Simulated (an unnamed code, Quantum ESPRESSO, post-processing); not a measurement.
# 1T-CdF2, 2 layers, AB stacking in a field-effect set-up, part 6 of 8

Aim: where the induced charge goes and how the bands change when 1T-CdF2, 2 layers, AB stacking is doped by a gate.

Quantum ESPRESSO 7.5; plane-wave DFT, PBE, GBRV ultrasoft pseudopotentials; geometry by the unnamed code with PAW datasets.

So far. Step 8 (Density by pp.x): The density integrates to 51.987 electrons, as the 51.99 of the input ask. Step 14 (Band structure: charge 0.0385 e against a gate): Along this path the valence top lies at M and the conduction bottom at Γ. The valence levels at M and Γ lie only 0.05 eV apart, so strain, functional or spin-orbit coupling can change their order.

## 16. SCF with pw.x: charge 0.0771 e against a gate

File g3.in:

```
&control
  prefix = 'g3'
  outdir = './out'
  pseudo_dir = './pseudo'
  calculation = 'scf'
  tprnfor = .true.
  tefield = .true.
  dipfield = .true.
  gate = .true.
/
&system
  ibrav = 0
  nat = 6
  ntyp = 2
  ecutwfc = 40
  ecutrho = 200
  occupations = 'smearing'
  smearing = 'fd'
  degauss = 0.004
  edir = 3
  emaxpos = 0.181542
  eopreg = 0.01
  eamp = 0.0
  zgate = 0.193542
  block = .true.
  block_1 = 0.126804
  block_2 = 0.260281
  block_height = 2.0
  tot_charge = 0.0771
  nbnd = 32
/
&electrons
  conv_thr = 1e-07
  mixing_beta = 0.4
  electron_maxstep = 120
  mixing_mode = 'local-TF'
  startingpot = 'file'
/
ATOMIC_SPECIES
  F   18.9984  f_pbe_v1.4.uspp.F.UPF
  Cd  112.4140  cd_pbe_v1.uspp.F.UPF
CELL_PARAMETERS angstrom
  3.63092335103487 0.00000000000000 -0.00000000000000
  -1.81546167551744 3.14447186119032 -0.00000000000000
  -0.00000000000000 -0.00000000000000 29.96761579060000
ATOMIC_POSITIONS crystal
  F   0.666666666667 0.333333333333 0.410132113970
  Cd  -0.000000000000 0.000000000000 0.441622511800
  F   0.333333333333 0.666666666667 0.471863489303
  F   0.000000000000 -0.000000000000 0.528136519489
  Cd  0.333333333333 0.666666666667 0.558377479098
  F   0.666666666667 0.333333333333 0.589867886341
K_POINTS automatic
  12 12 1 0 0 0
```

Launch:

```bash
> cp -r out/g2.save out/g3.save
> OMP_NUM_THREADS=1 mpirun -n 4 pw.x -nk 4 -in g3.in > g3.out
```

Log:

```text
[banner, memory and clock lines left out]
Program PWSCF v.7.5 starts
[...]
Message from routine setup:
[...]
number of electrons       =        51.92
     number of Kohn-Sham states=           32
     kinetic-energy cutoff     =      40.0000  Ry
     charge density cutoff     =     200.0000  Ry
[...]
number of k points=    19  Fermi-Dirac smearing, width (Ry)=  0.0040
[...]
Dense  grid:   110403 G-vectors     FFT dimensions: (  36,  36, 256)
[...]
The initial density is read from file :
[...]
negative rho (up, down):  4.255E-02 0.000E+00
[...]
Starting wfcs are   34 randomized atomic wfcs
[...]
negative rho (up, down):  4.244E-02 0.000E+00
[...]
estimated scf accuracy    <       0.01562098 Ry
[...]
negative rho (up, down):  4.252E-02 0.000E+00
[...]
estimated scf accuracy    <       0.01143698 Ry
[...]
negative rho (up, down):  4.327E-02 0.000E+00
[...]
estimated scf accuracy    <       0.00683841 Ry
[...]
negative rho (up, down):  4.395E-02 0.000E+00
[...]
estimated scf accuracy    <       0.00293315 Ry
[...]
negative rho (up, down):  4.449E-02 0.000E+00
[...]
estimated scf accuracy    <       0.00153811 Ry
[...]
negative rho (up, down):  4.408E-02 0.000E+00
[...]
estimated scf accuracy    <       0.00041107 Ry
[...]
negative rho (up, down):  4.389E-02 0.000E+00
[...]
estimated scf accuracy    <       0.00015944 Ry
[...]
negative rho (up, down):  4.290E-02 0.000E+00
[...]
estimated scf accuracy    <       0.00006971 Ry
[...]
negative rho (up, down):  4.265E-02 0.000E+00
[...]
estimated scf accuracy    <       0.00005524 Ry
[...]
negative rho (up, down):  4.235E-02 0.000E+00
[...]
estimated scf accuracy    <       0.00007165 Ry
[...]
negative rho (up, down):  4.231E-02 0.000E+00
[...]
estimated scf accuracy    <       0.00000755 Ry
[...]
negative rho (up, down):  4.233E-02 0.000E+00
[...]
estimated scf accuracy    <       0.00000619 Ry
[...]
negative rho (up, down):  4.231E-02 0.000E+00
[...]
estimated scf accuracy    <       0.00000865 Ry
[...]
negative rho (up, down):  4.232E-02 0.000E+00
[...]
estimated scf accuracy    <       0.00000151 Ry
[...]
negative rho (up, down):  4.238E-02 0.000E+00
[...]
estimated scf accuracy    <       0.00000136 Ry
[...]
negative rho (up, down):  4.244E-02 0.000E+00
[...]
estimated scf accuracy    <       0.00000112 Ry
[...]
negative rho (up, down):  4.252E-02 0.000E+00
[...]
estimated scf accuracy    <       0.00000075 Ry
[...]
negative rho (up, down):  4.257E-02 0.000E+00
[...]
Total length         56.0643 bohr
[...]
estimated scf accuracy    <       0.00000034 Ry
[...]
negative rho (up, down):  4.258E-02 0.000E+00
[...]
Computed dipole along edir(3) :
[...]
Dipole                0.9263 Ry au,          2.3545 Debye
        Dipole field          0.0050 Ry au,
        Potential amp.       -0.5653 Ry
        Total length         56.0643 bohr
[...]
the Fermi energy is    -6.2038 ev
!    total energy              =    -412.47618514 Ry
     estimated scf accuracy    <       0.00000009 Ry
     smearing contrib. (-TS)   =      -0.00132994 Ry
     internal energy E=F+TS    =    -412.47485520 Ry
[...]
one-electron contribution =   -4885.44872010 Ry
     hartree contribution      =    2462.99734200 Ry
     xc contribution           =    -116.33023015 Ry
     ewald contribution        =    2111.68888451 Ry
     electric field correction =       0.00467031 Ry
     gate field correction     =      14.61319823 Ry
     convergence has been achieved in  19 iterations
     negative rho (up, down):  4.258E-02 0.000E+00
[...]
Total force =     0.023972     Total SCF correction =     0.000514
[...]
```

Read from the output:

```
Fermi energy : -6.204 eV
```

## 17. Valence density

File g3.rho.in:

```
&inputpp
  prefix = 'g3'
  outdir = './out'
  filplot = 'g3.rho.dat'
  plot_num = 0
/
```

Launch:

```bash
> OMP_NUM_THREADS=1 mpirun -n 4 pp.x -in g3.rho.in > g3.rho.out
```

Numbers from this step:

- electrons by integration: 51.92 e

## 18. Potential by pp.x

File g3.pot.in:

```
&inputpp
  prefix = 'g3'
  outdir = './out'
  filplot = 'g3.pot.dat'
  plot_num = 11
/
```

Launch:

```bash
> OMP_NUM_THREADS=1 mpirun -n 4 pp.x -in g3.pot.in > g3.pot.out
```

Each curve counts from the Fermi level of its own run.

The runs together. Table of potential energy by z:

```csv
z (Å),1.1×10¹³ holes per cm² (eV),3.4×10¹³ holes per cm² (eV),6.8×10¹³ holes per cm² (eV)
0,8.38,8.38,8.36
1,8.38,8.38,8.36
2,8.38,8.38,8.36
3,8.38,8.38,8.36
4,26.5,26.5,26.5
5,35.6,35.6,35.6
6,36.9,39.4,43.1
7,36.7,38.8,41.9
8,9.29,11.0,13.4
9,9.08,10.4,12.2
10,8.88,9.75,11.0
11,8.55,9.02,9.67
12,2.43,2.61,2.80
13,-4.17,-4.10,-4.07
14,-3.56,-3.52,-3.53
15,6.80,6.81,6.79
16,-3.74,-3.75,-3.77
17,-4.13,-4.13,-4.15
18,2.83,2.82,2.80
19,8.26,8.26,8.24
20,8.38,8.38,8.36
21,8.38,8.38,8.36
22,8.38,8.38,8.36
23,8.38,8.38,8.36
24,8.38,8.38,8.36
25,8.38,8.38,8.36
26,8.38,8.38,8.36
27,8.38,8.38,8.36
28,8.38,8.38,8.36
29,8.38,8.38,8.36
```

## 19. Bands along a path: charge 0.0771 e against a gate

File g3.bands.in:

```
&control
  prefix = 'g3.bands'
  outdir = './out'
  pseudo_dir = './pseudo'
  calculation = 'bands'
  tefield = .true.
  dipfield = .true.
  gate = .true.
/
&system
  ibrav = 0
  nat = 6
  ntyp = 2
  ecutwfc = 40
  ecutrho = 200
  occupations = 'smearing'
  smearing = 'fd'
  degauss = 0.004
  edir = 3
  emaxpos = 0.181542
  eopreg = 0.01
  eamp = 0.0
  zgate = 0.193542
  block = .true.
  block_1 = 0.126804
  block_2 = 0.260281
  block_height = 2.0
  tot_charge = 0.0771
  nbnd = 32
/
&electrons
  conv_thr = 1e-07
  mixing_beta = 0.4
  electron_maxstep = 120
  mixing_mode = 'local-TF'
/
ATOMIC_SPECIES
  F   18.9984  f_pbe_v1.4.uspp.F.UPF
  Cd  112.4140  cd_pbe_v1.uspp.F.UPF
CELL_PARAMETERS angstrom
  3.63092335103487 0.00000000000000 -0.00000000000000
  -1.81546167551744 3.14447186119032 -0.00000000000000
  -0.00000000000000 -0.00000000000000 29.96761579060000
ATOMIC_POSITIONS crystal
  F   0.666666666667 0.333333333333 0.410132113970
  Cd  -0.000000000000 0.000000000000 0.441622511800
  F   0.333333333333 0.666666666667 0.471863489303
  F   0.000000000000 -0.000000000000 0.528136519489
  Cd  0.333333333333 0.666666666667 0.558377479098
  F   0.666666666667 0.333333333333 0.589867886341
K_POINTS crystal_b
4
  0.0000000000 0.0000000000 0.0000000000 14
  0.5000000000 0.0000000000 0.0000000000 14
  0.3333333333 0.3333333333 0.0000000000 14
  0.0000000000 0.0000000000 0.0000000000 1
```

Launch:

```bash
> cp -r out/g3.save out/g3.bands.save
> cp out/g3.xml out/g3.bands.xml
> OMP_NUM_THREADS=1 mpirun -n 4 pw.x -nk 4 -in g3.bands.in > g3.bands.out
```

Log:

```text
[banner, memory and clock lines left out]
Program PWSCF v.7.5 starts
[citation notice left out]

[...]
Message from routine setup:
[...]
bravais-lattice index     =            0
     lattice parameter (alat)  =       6.8615  a.u.
     unit-cell volume          =    2308.9450 (a.u.)^3
     number of atoms/cell      =            6
     number of atomic types    =            2
     number of electrons       =        51.92
     number of Kohn-Sham states=           32
     kinetic-energy cutoff     =      40.0000  Ry
     charge density cutoff     =     200.0000  Ry
     Exchange-correlation= SLA  PW   PBE  PBE
                           (   1   4   3   4   0   0   0)

[...]
PseudoPot. # 1 for F  read from file:
     ./pseudo/f_pbe_v1.4.uspp.F.UPF
     Pseudo is Ultrasoft, Zval =  7.0
     Generated by new atomic code, or converted to UPF format
     Using radial grid of  799 points,  4 beta functions with:
                l(1) =   0
                l(2) =   0
                l(3) =   1
                l(4) =   1
     Q(r) pseudized with  8 coefficients,  rinner =    0.950   0.950   0.950

     PseudoPot. # 2 for Cd read from file:
     ./pseudo/cd_pbe_v1.uspp.F.UPF
     Pseudo is Ultrasoft + core correction, Zval = 12.0
     Generated by new atomic code, or converted to UPF format
     Using radial grid of  889 points,  6 beta functions with:
                l(1) =   0
                l(2) =   0
                l(3) =   1
                l(4) =   1
                l(5) =   2
                l(6) =   2
     Q(r) pseudized with  6 coefficients,  rinner =    1.000   1.000   1.000
                                                       1.000   1.000

     atomic species   valence    mass     pseudopotential
     F                 7.00    18.99840     F ( 1.00)
     Cd               12.00   112.41400     Cd( 1.00)

      6 Sym. Ops. (no inversion) found ( 6 have fractional translation)

                                    s                        frac. trans.

      isym =  1     identity

 cryst.   s( 1) = (     1          0          0      )
                  (     0          1          0      )
                  (     0          0          1      )

 cart.    s( 1) = (  1.0000000 -0.0000000  0.0000000 )
                  (  0.0000000  1.0000000  0.0000000 )
                  (  0.0000000  0.0000000  1.0000000 )

      isym =  2     120 deg rotation - cryst. axis [0,0,1]

 cryst.   s( 2) = (     0          1          0      )
                  (    -1         -1          0      )
                  (     0          0          1      )

 cart.    s( 2) = ( -0.5000000 -0.8660254  0.0000000 )
                  (  0.8660254 -0.5000000  0.0000000 )
                  (  0.0000000  0.0000000  1.0000000 )

      isym =  3     120 deg rotation - cryst. axis [0,0,-1]

 cryst.   s( 3) = (    -1         -1          0      )
                  (     1          0          0      )
                  (     0          0          1      )

 cart.    s( 3) = ( -0.5000000  0.8660254  0.0000000 )
                  ( -0.8660254 -0.5000000  0.0000000 )
                  (  0.0000000  0.0000000  1.0000000 )

      isym =  4     inv. 180 deg rotation - cart. axis [1,0,0]

 cryst.   s( 4) = (    -1          0          0      )
                  (     1          1          0      )
                  (     0          0          1      )

 cart.    s( 4) = ( -1.0000000 -0.0000000  0.0000000 )
                  (  0.0000000  1.0000000  0.0000000 )
                  (  0.0000000  0.0000000  1.0000000 )

      isym =  5     inv. 180 deg rotation - cryst. axis [0,1,0]

 cryst.   s( 5) = (     1          1          0      )
                  (     0         -1          0      )
                  (     0          0          1      )

 cart.    s( 5) = (  0.5000000  0.8660254  0.0000000 )
                  (  0.8660254 -0.5000000  0.0000000 )
                  (  0.0000000  0.0000000  1.0000000 )

      isym =  6     inv. 180 deg rotation - cryst. axis [1,1,0]

 cryst.   s( 6) = (     0         -1          0      )
                  (    -1          0          0      )
                  (     0          0          1      )

 cart.    s( 6) = (  0.5000000 -0.8660254  0.0000000 )
                  ( -0.8660254 -0.5000000  0.0000000 )
                  (  0.0000000  0.0000000  1.0000000 )

[...]
number of k points=    43  Fermi-Dirac smearing, width (Ry)=  0.0040
[...]
Dense  grid:   110403 G-vectors     FFT dimensions: (  36,  36, 256)

     Smooth grid:    78871 G-vectors     FFT dimensions: (  27,  27, 240)

     Adding charged plate to compensate the charge of the system - add_gatefield
     see PRB 89, 245406 (2014), works only for 2D systems perpendicular to z
                                i.e. 3rd lattice vector is (0,0,c)

        prefactor of the potential in [Ha a.u.]:     0.011882
               position of the gate within cell:     0.19354
         ion-gate + gate-gate contribution to the total energy:    14.613198
                         gate-gate contribution:     0.008646

        Adding potential to prevent charge spilling into region of the gate
        Potential is linearly increased and decreased within the first/last eopreg of block_size
        block_size =  0.13348 in units of unit cell length
        block_height =  2.00000 in Ry

     Check: negative core charge=   -0.000001

     The potential is recalculated from file :
     ./out/g3.bands.save/charge-density

     negative rho (up, down):  4.258E-02 0.000E+00

     Adding external electric field

     Computed dipole along edir(3) :
        Elec. dipole         -2.9830 Ry au,         -7.5821 Debye
        Ion. dipole          -2.9780 Ry au,         -7.5693 Debye
        Dipole                0.9263 Ry au,          2.3545 Debye
        Dipole field          0.0050 Ry au,

        Potential amp.       -0.5653 Ry
        Total length         56.0643 bohr

     Starting wfcs are   34 randomized atomic wfcs

     Band Structure Calculation
     Davidson diagonalization with overlap

     Computing kpt #:     1  of    11 on this pool

     Computing kpt #:     2  of    11 on this pool

     Computing kpt #:     3  of    11 on this pool

     Computing kpt #:     4  of    11 on this pool

     Computing kpt #:     5  of    11 on this pool

     Computing kpt #:     6  of    11 on this pool

     Computing kpt #:     7  of    11 on this pool

     Computing kpt #:     8  of    11 on this pool

     Computing kpt #:     9  of    11 on this pool

     Computing kpt #:    10  of    11 on this pool

     Computing kpt #:    11  of    11 on this pool

     ethr =  1.93E-10,  avg # of iterations = 80.1

     End of band structure calculation

          k = 0.0000 0.0000 0.0000 (  9751 PWs)   bands (ev):

   -27.0288 -26.6142 -26.1931 -25.8913 -11.9568 -11.9568 -11.7498 -11.7498
   -11.6679 -11.0631 -10.9344 -10.9344 -10.7501 -10.7501  -8.5032  -7.9158
    -7.8763  -7.8763  -7.4930  -7.4930  -7.4613  -6.8729  -6.5900  -6.5900
    -6.3546  -6.3546  -2.9047  -1.5515   1.2932   1.7604   2.1569   2.6371

          k = 0.0357 0.0206 0.0000 (  9750 PWs)   bands (ev):

   -27.0260 -26.6130 -26.1942 -25.8920 -11.9512 -11.9482 -11.7477 -11.7437
   -11.6573 -11.0601 -10.9386 -10.9363 -10.7539 -10.7516  -8.5389  -7.9146
    -7.8826  -7.8560  -7.5839  -7.4974  -7.3943  -6.8706  -6.6032  -6.5923
    -6.3684  -6.3567  -2.8646  -1.5247   1.3143   1.7804   2.1772   2.6562

[...]
```

Hardware: 4 MPI ranks.

Read from the output:

* valence top, on the run's zero: -6.316 eV
* conduction bottom, on the run's zero: -2.905 eV
* gap by band count: 3.412 eV

Band numbers count within the set of bands kept for display. Electronic bands along the path, in eV, zero at the Fermi level; v1 is the highest filled band, c1 the lowest empty one:

```csv
point,v4,v3,v2,v1,c1,c2
Γ,-0.39,-0.39,-0.15,-0.15,3.30,4.65
halfway,-0.62,-0.42,-0.42,-0.18,4.87,5.79
M,-0.70,-0.38,-0.36,-0.11,6.96,7.31
halfway,-0.67,-0.52,-0.34,-0.20,7.14,7.46
K,-0.58,-0.57,-0.40,-0.23,7.38,7.65
halfway,-0.73,-0.54,-0.39,-0.20,5.28,6.11
Γ,-0.39,-0.39,-0.15,-0.15,3.30,4.65
```

Along this path the valence top lies at M and the conduction bottom at Γ. The valence levels at M and Γ lie only 0.04 eV apart, so strain, functional or spin-orbit coupling can change their order.

## 20. Induced charge

The planar mean oscillates, so the rows of the table below give means over windows of 1 Å about each position, cut where the curve ends. Its maxima inside the range that stand out by 2 % of the span (Å: e/Å³): 12.1: -0.00275, 13.2: -3.4e-4, 13.8: 3.9e-4, 14.7: -2.6e-5, 17.3: 2.5e-5. Its minima: 11.7: -0.00388, 12.4: -0.00415, 13.5: -6.3e-4, 14.2: -1.0e-3, 15.9: -3.5e-4.

Table of planar mean by z; means over each step:

```csv
z (Å),planar mean (e/Å³)
8,-3.7e-7
9,-7.7e-6
10,-1.4e-4
11,-0.00148
12,-0.00354
13,-0.00102
14,-2.8e-4
15,-7.6e-5
16,-1.6e-4
17,-1.1e-5
18,-3.4e-5
19,-2.1e-6
20,-3.4e-8
```

Table of running integral, electrons below z by z:

```csv
z (Å),"running integral, electrons below z (e/Å²)"
8,-1.0e-7
9,-2.1e-6
10,-4.2e-5
11,-6.0e-4
12,-0.00359
13,-0.00599
14,-0.00619
15,-0.00650
16,-0.00667
17,-0.00672
18,-0.00674
19,-0.00675
20,-0.00675
21,-0.00675
22,-0.00675
23,-0.00675
24,-0.00675
25,-0.00675
26,-0.00675
27,-0.00675
28,-0.00675
29,-0.00675
```

(Continued in part 7 of 8.)

[Logs are printed without paths, hosts, clocks, repeated set-up lines and the standing remarks that a program may print on its own settings, such as how far it seeks lower states.]

[Hosts, paths, dates, database ids (printed as entryN), source tags and the programs' standing remarks are cut or masked in the printed files.]

[Maps of the electrostatic potential energy from the unnamed code leave out the sawtooth potential of an applied field or a dipole correction, so their vacuum need not be flat; planar profiles and work functions include it.]
